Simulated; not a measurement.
# ZrB2/MoSe2/Hf: predicting the conductance of a thicker barrier

**Method.** Plane waves with PAW datasets, PBE. Interfaces are relaxed in a short slab (with D3(BJ) where the barrier is layered), set between ideal electrode layers that go on as semi-infinite leads, and the zero-bias conductance G at 300 K comes from T(E) on a typed mesh. The error is the largest of the program's estimates from energy step, mesh, the leads' potential steps and neutrality; its separate bound for narrow resonances between the energies solved isn't counted and can be far larger. The lower electrode is ZrB2 (AlB2 0001), the upper Hf (hcp 0001) and the barrier MoSe2 (3R layers), on a net of side 3.18 Å; d is the distance between the electrodes' last planes.

The runs shown:

| planes in the barrier | d (Å) | G (S/m²) | error (%) | lead step (meV) |
| --- | --- | --- | --- | --- |
| 3 | 8.87 | 1.66e13 | 61 | 58 |
| 6 | 15.30 | 1.76e12 | 84 | 56 |

Task: A further run has 9 planes, d = 21.72 Å. Fit G ∝ exp(−βd) to the rows shown and predict its conductance.

**Worked fit.** Through two points, β = ln(1.66e13 / 1.76e12) / (15.30 − 8.87) = 2.24 / 6.43 = 0.348 Å⁻¹. From the last point shown, G = 1.76e12 × exp(−0.348 × 6.42) = 1.88e11 S/m².

What the calculation gave: The run gave 1.33e10 S/m², with an error estimate of 201 % and a lead step of 57 meV. The prediction is 14.1 times that, too high by a factor of 14. Step by step the slopes are 0.35 and 0.76 Å⁻¹, rising with thickness. How much of this is a real bend and how much error of the rows wasn't traced.

**Limits.** The interfaces are ideal, one cell wide, strained to a common net and relaxed from one registry with their symmetry kept. PBE's gaps are too small, so true decay constants are likely larger where the Fermi level lies deep in a gap. No spin-orbit coupling, phonons, disorder or image charges enter. The rows shown are chosen by tests on error estimates (under 100 to 120 %), lead steps (under 150 meV, though the program warns over 25), intact interfaces and, for fits, a steady trend in the rows shown; the data set holds 414 series of this kind, and not all pass.

Measured cost of this study's runs, whether or not they are used above (cutoff 420 eV), all on 4 threads of Arm Neoverse V1, shared host:

| run | level | formula | atoms | k-mesh | wall time |
| --- | --- | --- | --- | --- | --- |
| cell relaxation | PBE+D3(BJ) | ZrB2 | 3 | 12×12×9 | 4.2 s |
| cell relaxation | PBE+D3(BJ) | Hf | 2 | 12×12×6 | 6.8 s |
| relaxation of atoms | PBE+D3(BJ) | Hf2ZrB2MoSe2 | 16 | 8×8×1 | 89 s |
| SCF and transmission | PBE | Hf11Zr7B16MoSe2 | 37 | 12×12×1 | 6.9 min |
| SCF and transmission | PBE | Hf11Zr7B16Mo2Se4 | 40 | 12×12×1 | 8.3 min |
| SCF and transmission | PBE | Hf11Zr7B16Mo3Se6 | 43 | 12×12×1 | 11 min |
